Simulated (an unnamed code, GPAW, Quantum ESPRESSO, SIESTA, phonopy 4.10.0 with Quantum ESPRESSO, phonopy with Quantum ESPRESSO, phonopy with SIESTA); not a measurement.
# K3Be (Pm-3m): modes at Γ in several programs

Wanted: relaxed cell and Γ modes of K3Be (Pm-3m), from more than one program.

Method: DFT LDA, scalar-relativistic, plane waves, JTH PAW pseudopotentials (first level), in Quantum ESPRESSO 7.5.

The structure was built from a prototype and need not be the compound's stable phase.

### Step 1. Starting point

Symmetry: Pm-3m, No. 221, cubic system. Conventional cell: a = 5.991 Å, b = 5.991 Å, c = 5.991 Å, α = 90.00°, β = 90.00°, γ = 90.00°. Nearest to Be lie 12 K at 4.24 Å. Nearest to K lie 8 K at 4.24 Å and 4 Be at 4.24 Å. Farther neighbours are not listed.

### Step 2. A probe with smearing

A cheap run with smearing and empty bands tells whether the crystal has a gap, which sets the smearing width and the k meshes later on.

This step: DFT LDA, scalar-relativistic, plane waves, PAW; PAW set soft_1 (unnamed code).

input.yaml

```yaml
crystal:
  lattice:
    - [5.99109791, 0.0, 0.0]
    - [0.0, 5.99109791, 0.0]
    - [0.0, 0.0, 5.99109791]
  atoms:
    - { symbol: Be, position: [0.0, 0.0, 0.0] }
    - { symbol: K, position: [0.0, 0.5, 0.5] }
    - { symbol: K, position: [0.5, 0.0, 0.5] }
    - { symbol: K, position: [0.5, 0.5, 0.0] }
kpoints:
  mp_grid: { grid: [4, 4, 4] }
hamiltonian:
  xc: lda
  pseudopotentials: { kind: paw, paw: { folder: soft_1 }, xc_functional: pbe }
scf:
  occupations: { method: gaussian, width: 0.1 }
output:
  forces: true
  stress: true
  eigenvalues: true
```

Run with:

```sh
$ dft run input.yaml --threads 4 --pin off --max-ram 9216MiB --backend cpu --events-out ev --progress --plain --runs-dir out
```

Numbers of over 12 decimals in the logs are rounded to 6 here.

The log of the run:

```text
Engine: dft, aarch64-unknown-linux-gnu
Pseudopotentials: kind: paw
Pseudopotential: Be, paw, valence charge 2, recommended cutoff 420 eV (normal), soft_1/Be.paw
Pseudopotential: K, paw, valence charge 9, recommended cutoff 420 eV (normal), soft_1/K.paw
Functional definition: SPW92
  exchange = slater_x
  correlation = pw_c
Crystal: 4 atoms, lattice volume = 215.040 Å³
Basis set: ecut = 420 eV, 4169 PW (Γ)
Bands: 19, of which v1, the nominal top of the filled ones, is band 15 counted from 1 (14 counted from 0)
Symmetry: 48 space group operations
Space group: Pm-3m (ITA 221), of the structure as read, at distance tolerance 6.0e-5 Å
k-points: 10 of 64
Non-local potential: Be, projectors of the file, l = 0: 2, l = 1: 2, l = 2: 1
Non-local potential: K, projectors of the file, l = 0: 3, l = 1: 2, l = 2: 2
PAW form: soft (Blöchl's): semilocal exchange-correlation on the pseudo side does not see the compensation charge
[...]
E_smearing   = -0.032715  (= −TS)
  E_closure    = 0.000000  (closes the sum)
  Σ components = -4574.039932   (vs F -4574.039932, Δ=0.00e0)
--- Forces (eV/Å), atoms counted from 1 ---
  atom   1  Be    -0.00000000     0.00000000     0.00000000
  atom   2  K      0.00000000     0.00000000    -0.00000000
  atom   3  K      0.00000000    -0.00000000    -0.00000000
  atom   4  K     -0.00000000     0.00000000     0.00000000
  max |Σ_I F_I| component: 3.32e-29 eV/Å
--- Stress (GPa, compression-positive) ---
       -1.223614       0.000000       0.000000
       -0.000000      -1.223614       0.000000
        0.000000       0.000000      -1.223614
  P = ⅓ Tr σ = -1.2236 GPa (-12.236 kbar)
--- Band table (eV; the first three rows and the last of 10) ---
  k-point 0: bands = [... 11 lower, -13.4519, -1.3586, 1.4849, 2.7386, 2.7386, 2.7386, 3.5395, 3.5395]
  k-point 1: bands = [... 11 lower, -13.4574, -1.1457, 1.0625, 2.4478, 2.7346, 2.7346, 3.8350, 4.1952]
  k-point 2: bands = [... 11 lower, -13.4614, -0.8202, 0.4581, 2.7306, 2.7306, 2.8727, 3.4882, 4.3022]
  k-point 9: bands = [... 11 lower, -13.4340, -0.4063, 2.0256, 2.0256, 2.0256, 2.6637, 2.6637, 2.6637]
[key lines of the parts left out:]
SCF converged after 7 iterations
Free energy (F): -4574.039932 eV
Fermi energy:    1.839292 eV
```

It took 1.1 s on 4 threads of Arm Neoverse V1, shared host; peak memory 0.41 GiB.

Numbers from this step:

| Item | Value |
| --- | --- |
| pressure | -1.224 GPa |
| volume per atom | 53.76 Å³ |
| gap on the k-mesh | 0 eV |

No gap opens on this mesh, so smearing is kept; the start stands at -1.2 GPa.

### Step 3. Relaxing the cell, Quantum ESPRESSO LDA

A level has its own equilibrium cell, which is sought here; levels that aren't relaxed below take the first one's cell. Plane waves with JTH PAW potentials: the basis doesn't move with the atoms and converges with the cutoff.

This step: DFT LDA, scalar-relativistic, plane waves, JTH PAW pseudopotentials (Quantum ESPRESSO 7.5).

relax.py

```python
import os
import numpy as np
from ase.io import read, write
from ase.calculators.espresso import Espresso, EspressoProfile
from ase.constraints import FixSymmetry
from ase.optimize import BFGS
from ase.filters import FrechetCellFilter

def calculator(label):
    return Espresso(profile=EspressoProfile(command='mpirun -n 4 pw.x -nk 4', pseudo_dir=os.path.abspath('pseudo')), directory=label,
                    pseudopotentials={'Be': 'Be.upf', 'K': 'K.upf'}, kpts=(8, 8, 8),
                    input_data=dict(ecutwfc=68.0, ecutrho=340.0, occupations='smearing', smearing='fd', degauss=0.00735, conv_thr=1e-10,
                                    mixing_beta=0.7, electron_maxstep=200, tprnfor=True, tstress=True, disk_io='none'))

atoms = read('POSCAR')
atoms.set_constraint(FixSymmetry(atoms, symprec=1e-3))
atoms.calc = calculator('relax')
opt = BFGS(FrechetCellFilter(atoms), trajectory='relax.traj')
if not opt.run(fmax=0.002, steps=80):
    raise RuntimeError('relaxation not converged')
print('cell', atoms.cell.cellpar().round(4), 'volume per atom', round(atoms.get_volume() / len(atoms), 4))
```

POSCAR

```
Be K 
 1.0000000000000000
     5.9910979099999997    0.0000000000000000    0.0000000000000000
     0.0000000000000000    5.9910979099999997    0.0000000000000000
     0.0000000000000000    0.0000000000000000    5.9910979099999997
 Be  K  
   1   3
Direct
  0.0000000000000000  0.0000000000000000  0.0000000000000000
  0.0000000000000000  0.4999999999999999  0.4999999999999999
  0.4999999999999999  0.0000000000000000  0.4999999999999999
  0.4999999999999999  0.4999999999999999  0.0000000000000000
```

Run with:

```sh
$ python relax.py
```

The log of the run:

```text
[clock times left out]
Step          Energy          fmax
BFGS:    0    -4879.435174        0.419413
BFGS:    1    -4879.442612        0.414634
BFGS:    2    -4879.635719        0.223821
BFGS:    3    -4879.692395        0.042337
BFGS:    4    -4879.694429        0.005518
BFGS:    5    -4879.694426        0.000186
cell [ 5.4511  5.4511  5.4511 90.     90.     90.    ] volume per atom 40.4936
```

Step by step:

```csv
step,energy less that of the first step (eV),volume (Å³)
1,0.0000,215.04
2,-0.0074,214.08
3,-0.2005,184.26
4,-0.2572,158.59
5,-0.2593,162.42
6,-0.2593,161.97
```

| conventional cell, symmetrised | before | after | change |
| --- | --- | --- | --- |
| a (Å) | 5.991 | 5.451 | -9.0 % |
| b (Å) | 5.991 | 5.451 | -9.0 % |
| c (Å) | 5.991 | 5.451 | -9.0 % |
| volume (Å³/atom) | 53.76 | 40.49 | -24.7 % |

The relaxed structure:

```xyz
4
Lattice="5.4511 0.0000 0.0000 0.0000 5.4511 0.0000 0.0000 0.0000 5.4511" Properties=species:S:1:pos:R:3 pbc="T T T"
Be    0.0000    0.0000    0.0000
K     0.0000    2.7255    2.7255
K     2.7255    0.0000    2.7255
K     2.7255    2.7255    0.0000
```

Worked out from the results:

```yaml
volume_per_atom: 40.49 Å³
```

The cutoff is raised for this step, since the stress converges more slowly than the forces and a low one would shrink the cell.

### Step 4. Forces on displaced atoms, Quantum ESPRESSO LDA (own cell)

At the zone centre all cells move alike, so single atoms of the unit cell are moved, by 0.02 Å along the few directions that symmetry leaves unlike.

forces.py

```python
import os
import numpy as np
from ase.io import read, write
from ase.calculators.espresso import Espresso, EspressoProfile
from glob import glob

def calculator(label):
    return Espresso(profile=EspressoProfile(command='mpirun -n 4 pw.x -nk 4', pseudo_dir=os.path.abspath('pseudo')), directory=label,
                    pseudopotentials={'Be': 'Be.upf', 'K': 'K.upf'}, kpts=(8, 8, 8),
                    input_data=dict(ecutwfc=50.0, ecutrho=250.0, occupations='smearing', smearing='fd', degauss=0.00735, conv_thr=1e-10,
                                    mixing_beta=0.7, electron_maxstep=200, tprnfor=True, tstress=False, disk_io='none'))

forces = []
for name in sorted(glob('POSCAR-*')):
    atoms = read(name, format='vasp')
    atoms.calc = calculator(name.replace('POSCAR', 'disp'))
    forces.append(atoms.get_forces())
    print(name, 'energy', round(atoms.get_potential_energy(), 6), 'eV  largest force', round(float(abs(forces[-1]).max()), 5), 'eV/A', flush=True)
np.save('forces.npy', np.array(forces))
```

POSCAR

```
Be K 
 1.0000000000000000
     5.4510762000000010    0.0000000000000000    0.0000000000000000
     0.0000000000000000    5.4510762000000010    0.0000000000000000
     0.0000000000000000    0.0000000000000000    5.4510762000000010
 Be  K  
   1   3
Direct
  0.0000000000000000  0.0000000000000000  0.0000000000000000
  0.0000000000000000  0.5000000000000000  0.5000000000000000
  0.5000000000000000  0.0000000000000000  0.5000000000000000
  0.5000000000000000  0.5000000000000000  0.0000000000000000
```

displace.py

```python
import phonopy
from phonopy.interface.calculator import read_crystal_structure, write_supercells_with_displacements

cell, info = read_crystal_structure('POSCAR', interface_mode='vasp')
ph = phonopy.Phonopy(cell, supercell_matrix=[1, 1, 1], primitive_matrix='P')
ph.generate_displacements(distance=0.02)
write_supercells_with_displacements('vasp', ph.supercell, ph.supercells_with_displacements)
ph.save('phonopy_disp.yaml')
print(len(ph.supercells_with_displacements), 'displaced supercells of', len(ph.supercell), 'atoms')
```

Run with:

```sh
$ python displace.py
$ python forces.py
```

The log of the run:

```text
POSCAR-001 energy -4879.680639 eV  largest force 0.00755 eV/A
POSCAR-002 energy -4879.680501 eV  largest force 0.02164 eV/A
```

The largest force components lie between 0.0076 and 0.022 eV/Å. The forces are taken at 50 Ry, well under the cutoff of the relaxation, so they carry a larger basis error.

### Step 5. From forces to phonons, Quantum ESPRESSO LDA (own cell)

Forces over shifts give the constants, symmetry fills in the rest, and the drift of the forces is removed so that the acoustic modes vanish at Γ.

phonons.py

```python
import numpy as np
import phonopy

ph = phonopy.load('phonopy_disp.yaml', produce_fc=False, is_nac=False)
f = np.load('forces.npy')
ph.forces = f - f.mean(axis=1, keepdims=True)
ph.produce_force_constants()
ph.symmetrize_force_constants()
ph.run_qpoints([[0, 0, 0]])
print('THz', np.round(ph.qpoints.frequencies[0], 3))
ph.set_irreps([0, 0, 0], degeneracy_tolerance=0.05)
ph.show_irreps()
```

Run with:

```sh
$ python phonons.py
```

The log of the run:

```text
THz [-0.    -0.     0.     1.577  1.577  1.577  3.318  3.318  3.318  3.723
  3.723  3.723]

-------------------------------
  Irreducible representations
-------------------------------
q-point: [0. 0. 0.]
Point group: m-3m
Point group at q-point: m-3m

Original rotation matrices:

     1         2         3         4         5         6
 --------  --------  --------  --------  --------  --------
  1  0  0  -1  0  0   0 -1  0   0  1  0  -1  0  0   1  0  0
  0  1  0   0 -1  0   1  0  0  -1  0  0   0 -1  0   0  1  0
  0  0  1   0  0 -1   0  0  1   0  0 -1   0  0  1   0  0 -1

     7         8         9        10        11        12
 --------  --------  --------  --------  --------  --------
  0  1  0   0 -1  0   1  0  0  -1  0  0   0 -1  0   0  1  0
 -1  0  0   1  0  0   0 -1  0   0  1  0  -1  0  0   1  0  0
  0  0  1   0  0 -1   0  0 -1   0  0  1   0  0 -1   0  0  1

    13        14        15        16        17        18
 --------  --------  --------  --------  --------  --------
 -1  0  0   1  0  0   0  1  0   0 -1  0   0  0  1   0  0 -1
  0  1  0   0 -1  0   1  0  0  -1  0  0   1  0  0  -1  0  0
  0  0 -1   0  0  1   0  0 -1   0  0  1   0  1  0   0 -1  0

    19        20        21        22        23        24
 --------  --------  --------  --------  --------  --------
  0  0  1   0  0 -1   0  0  1   0  0 -1   0  0  1   0  0 -1
  0 -1  0   0  1  0  -1  0  0   1  0  0   0  1  0   0 -1  0
  1  0  0  -1  0  0   0 -1  0   0  1  0  -1  0  0   1  0  0

    25        26        27        28        29        30
 --------  --------  --------  --------  --------  --------
  0  0 -1   0  0  1   0  0 -1   0  0  1   0  0 -1   0  0  1
  1  0  0  -1  0  0   0 -1  0   0  1  0  -1  0  0   1  0  0
  0 -1  0   0  1  0  -1  0  0   1  0  0   0  1  0   0 -1  0

    31        32        33        34        35        36
 --------  --------  --------  --------  --------  --------
  0  0 -1   0  0  1   0  1  0   0 -1  0   1  0  0  -1  0  0
[...]
37        38        39        40        41        42
 --------  --------  --------  --------  --------  --------
[...]
43        44        45        46        47        48
 --------  --------  --------  --------  --------  --------
[...]
Transformation matrix:

 1.000  0.000  0.000
 0.000  1.000  0.000
 0.000  0.000  1.000

Rotation matrices after transformation matrix:

     E         i        C4        S4       C4^2       sgh
 --------  --------  --------  --------  --------  --------
[...]
C4        S4       C4^2       sgh       C2        sgd
 --------  --------  --------  --------  --------  --------
[...]
C4^2       sgh       C2        sgd       C3        S6
 --------  --------  --------  --------  --------  --------
[...]
C2        sgd       C3        S6        C4        S4
 --------  --------  --------  --------  --------  --------
[...]
C3        S6        C2        sgd       C3        S6
 --------  --------  --------  --------  --------  --------
[...]
C4        S4        C3        S6        C4        S4
 --------  --------  --------  --------  --------  --------
[...]
0  1  0   0 -1  0   0  0  1   0  0 -1   0  0  1   0  0 -1
  1  0  0  -1  0  0   1  0  0  -1  0  0   0 -1  0   0  1  0

    C3        S6        C2        sgd       C3        S6
 --------  --------  --------  --------  --------  --------
  0 -1  0   0  1  0  -1  0  0   1  0  0   0 -1  0   0  1  0
  0  0  1   0  0 -1   0  0  1   0  0 -1   0  0 -1   0  0  1
 -1  0  0   1  0  0   0  1  0   0 -1  0   1  0  0  -1  0  0

    C2        sgd       C3        S6        C4        S4
 --------  --------  --------  --------  --------  --------
 -1  0  0   1  0  0   0  1  0   0 -1  0   1  0  0  -1  0  0
  0  0 -1   0  0  1   0  0 -1   0  0  1   0  0 -1   0  0  1
  0 -1  0   0  1  0  -1  0  0   1  0  0   0  1  0   0 -1  0

Character table:

  1 (  -0.000): T1u
    ( 3,   0.0) ( 3, 180.0) ( 1,   0.0) ( 1, 180.0) ( 1, 180.0) ( 1,   0.0)
    ( 1,   0.0) ( 1, 180.0) ( 1, 180.0) ( 1,   0.0) ( 1, 180.0) ( 1,   0.0)
    ( 1, 180.0) ( 1,   0.0) ( 1, 180.0) ( 1,   0.0) ( 0,   0.0) ( 0,   0.0)
    ( 1, 180.0) ( 1,   0.0) ( 0,   0.0) ( 0,   0.0) ( 1,   0.0) ( 1, 180.0)
    ( 0,   0.0) ( 0,   0.0) ( 1, 180.0) ( 1,   0.0) ( 0,   0.0) ( 0,   0.0)
    ( 1,   0.0) ( 1, 180.0) ( 0,   0.0) ( 0,   0.0) ( 1,   0.0) ( 1, 180.0)
    ( 0,   0.0) ( 0,   0.0) ( 1, 180.0) ( 1,   0.0) ( 0,   0.0) ( 0,   0.0)
    ( 1, 180.0) ( 1,   0.0) ( 0,   0.0) ( 0,   0.0) ( 1,   0.0) ( 1, 180.0)

  4 (   1.577): T2u
    ( 3,   0.0) ( 3, 180.0) ( 1, 180.0) ( 1,   0.0) ( 1, 180.0) ( 1,   0.0)
    ( 1, 180.0) ( 1,   0.0) ( 1, 180.0) ( 1,   0.0) ( 1,   0.0) ( 1, 180.0)
    ( 1, 180.0) ( 1,   0.0) ( 1,   0.0) ( 1, 180.0) ( 0,   0.0) ( 0,   0.0)
    ( 1,   0.0) ( 1, 180.0) ( 0,   0.0) ( 0,   0.0) ( 1, 180.0) ( 1,   0.0)
    ( 0,   0.0) ( 0,   0.0) ( 1,   0.0) ( 1, 180.0) ( 0,   0.0) ( 0,   0.0)
    ( 1, 180.0) ( 1,   0.0) ( 0,   0.0) ( 0,   0.0) ( 1, 180.0) ( 1,   0.0)
    ( 0,   0.0) ( 0,   0.0) ( 1,   0.0) ( 1, 180.0) ( 0,   0.0) ( 0,   0.0)
    ( 1,   0.0) ( 1, 180.0) ( 0,   0.0) ( 0,   0.0) ( 1, 180.0) ( 1,   0.0)

  7 (   3.318): T1u
[...]
10 (   3.723): T1u
    ( 3,   0.0) ( 3, 180.0) ( 1,   0.0) ( 1, 180.0) ( 1, 180.0) ( 1,   0.0)
    ( 1,   0.0) ( 1, 180.0) ( 1, 180.0) ( 1,   0.0) ( 1, 180.0) ( 1,   0.0)
    ( 1, 180.0) ( 1,   0.0) ( 1, 180.0) ( 1,   0.0) ( 0,   0.0) ( 0,   0.0)
    ( 1, 180.0) ( 1,   0.0) ( 0,   0.0) ( 0,   0.0) ( 1,   0.0) ( 1, 180.0)
    ( 0,   0.0) ( 0,   0.0) ( 1, 180.0) ( 1,   0.0) ( 0,   0.0) ( 0,   0.0)
    ( 1,   0.0) ( 1, 180.0) ( 0,   0.0) ( 0,   0.0) ( 1,   0.0) ( 1, 180.0)
    ( 0,   0.0) ( 0,   0.0) ( 1, 180.0) ( 1,   0.0) ( 0,   0.0) ( 0,   0.0)
    ( 1, 180.0) ( 1,   0.0) ( 0,   0.0) ( 0,   0.0) ( 1,   0.0) ( 1, 180.0)
```

Numbers from this step:

* highest optical zone-centre mode (no LO-TO term): 124.2 cm⁻¹
* lowest optical zone-centre mode: 52.61 cm⁻¹

No LO-TO term; unit eigenvectors of the mass-weighted matrix. Modes at Γ, with each element's share of the kinetic energy:

| mode | frequency (cm⁻¹) | symmetry | Be % | K % |
| --- | --- | --- | --- | --- |
| 1 | 0.0 | T1u | 7 | 93 |
| 2 | 0.0 | T1u | 7 | 93 |
| 3 | 0.0 | T1u | 7 | 93 |
| 4 | 52.6 | T2u | 0 | 100 |
| 5 | 52.6 | T2u | 0 | 100 |
| 6 | 52.6 | T2u | 0 | 100 |
| 7 | 110.7 | T1u | 92 | 8 |
| 8 | 110.7 | T1u | 92 | 8 |
| 9 | 110.7 | T1u | 92 | 8 |
| 10 | 124.2 | T1u | 1 | 99 |
| 11 | 124.2 | T1u | 1 | 99 |
| 12 | 124.2 | T1u | 1 | 99 |

Displacements in mode 5 (52.6 cm⁻¹), the largest set to 1:
```
Be1  0.00  0.00  0.00
K2   0.00 -0.08  1.00
K3  -0.36  0.00 -1.00
K4   0.36  0.08  0.00
```

Displacements in mode 10 (124.2 cm⁻¹), the largest set to 1:
```
Be1  0.00  0.00 -0.29
K2   0.00  0.01 -0.47
K3   0.00 -0.02 -0.47
K4   0.00  0.01  1.00
```

The lowest optical mode at Γ lies at 53 cm⁻¹.

### Step 6. Displaced cells, GPAW LDA dzp

Atomic orbitals (dzp) on a grid make a smaller and less complete basis than plane waves.

This step: DFT LDA, scalar-relativistic, numerical atomic orbitals (dzp), GPAW PAW setups (GPAW 26.7.0).

forces.py

```python
import os
import numpy as np
from ase.io import read, write
from gpaw import GPAW, FermiDirac
from glob import glob
from ase.parallel import parprint, world

def calculator(label):
    return GPAW(mode='lcao', basis='dzp', h=0.14, xc='LDA', kpts={'size': (8, 8, 8), 'gamma': True},
                occupations=FermiDirac(0.1), convergence={'density': 1e-7}, maxiter=200, txt=label + '.txt')

forces = []
for name in sorted(glob('POSCAR-*')):
    atoms = read(name, format='vasp')
    atoms.calc = calculator(name.replace('POSCAR', 'disp'))
    forces.append(atoms.get_forces())
    parprint(name, 'energy', round(atoms.get_potential_energy(), 6), 'eV  largest force', round(float(abs(forces[-1]).max()), 5), 'eV/A', flush=True)
if world.rank == 0:
    np.save('forces.npy', np.array(forces))
```

POSCAR is that of step 4.

displace.py is that of step 4.

Run with:

```sh
$ python displace.py
$ mpirun -n 4 gpaw python forces.py
```

The log of the run:

```text
POSCAR-001 energy -4.310988 eV  largest force 0.00731 eV/A
```

The run was cut off at its time limit.

The time allotted to this level ran out, so this level gives no phonons.

### Step 7. Forces on displaced atoms, SIESTA LDA DZP

Strictly confined atomic orbitals (DZP) keep the basis small; forces then carry an error of the basis and a ripple from the real-space grid.

This step: DFT LDA, numerical atomic orbitals (DZP), PseudoDojo norm-conserving pseudopotentials converted to PSML (SIESTA 5.4.2).

forces.py

```python
import os
import numpy as np
from ase.io import read, write
from ase.units import Rydberg
from ase.calculators.siesta import Siesta
from ase.calculators.siesta.parameters import Species
from glob import glob

def calculator(label):
    return Siesta(label='siesta', directory=label, command='mpirun -n 4 siesta < PREFIX.fdf > PREFIX.out', xc='PW92', basis_set='DZP',
                  energy_shift=0.01 * Rydberg, mesh_cutoff=800 * Rydberg, spin='non-polarized', pseudo_path=os.path.abspath('pseudo'), symlink_pseudos=True,
                  species=[Species(symbol=e, basis_set='DZP', pseudopotential=e + '.psml') for e in ['Be', 'K']],
                  fdf_arguments={'kgrid.MonkhorstPack': ['8 0 0 0.0', '0 8 0 0.0', '0 0 8 0.0'], 'SCF.DM.Tolerance': 1e-6, 'MaxSCFIterations': 200, 'SCF.MustConverge': True,
                                 'ElectronicTemperature': '0.1 eV', 'SCF.Mixer.Weight': 0.2, 'SCF.Mixer.History': 8, 'Diag.ParallelOverK': True, 'PAO.Polarization.NonPerturbative': True,
                                 'Grid.CellSampling': ['0.5 0.5 0.0', '0.5 0.0 0.5', '0.0 0.5 0.5']})

forces = []
for name in sorted(glob('POSCAR-*')):
    atoms = read(name, format='vasp')
    atoms.calc = calculator(name.replace('POSCAR', 'disp'))
    forces.append(atoms.get_forces())
    print(name, 'energy', round(atoms.get_potential_energy(), 6), 'eV  largest force', round(float(abs(forces[-1]).max()), 5), 'eV/A', flush=True)
np.save('forces.npy', np.array(forces))
```

POSCAR is that of step 6.

displace.py is that of step 6.

Run with:

```sh
$ python displace.py
$ python forces.py
```

The log of the run:

```text
POSCAR-001 energy -2812.480478 eV  largest force 0.02167 eV/A
POSCAR-002 energy -2812.480438 eV  largest force 0.02361 eV/A
```

Numbers from this step:

```yaml
net_force_left_over_by_displaced_cell: 1.80e-4, 1.00e-5 eV/Å
```

The largest force components lie between 0.022 and 0.024 eV/Å.

(Part 1 of 2 ends here.)

[Host names and launcher messages were left out of these logs when they were recorded.]

[Logs are printed without paths, hosts, clocks, repeated set-up lines and the standing remarks that a program may print on its own settings, such as how far it seeks lower states.]

[Hosts, paths, dates, database ids (printed as entryN), source tags and the programs' standing remarks are cut or masked in the printed files.]
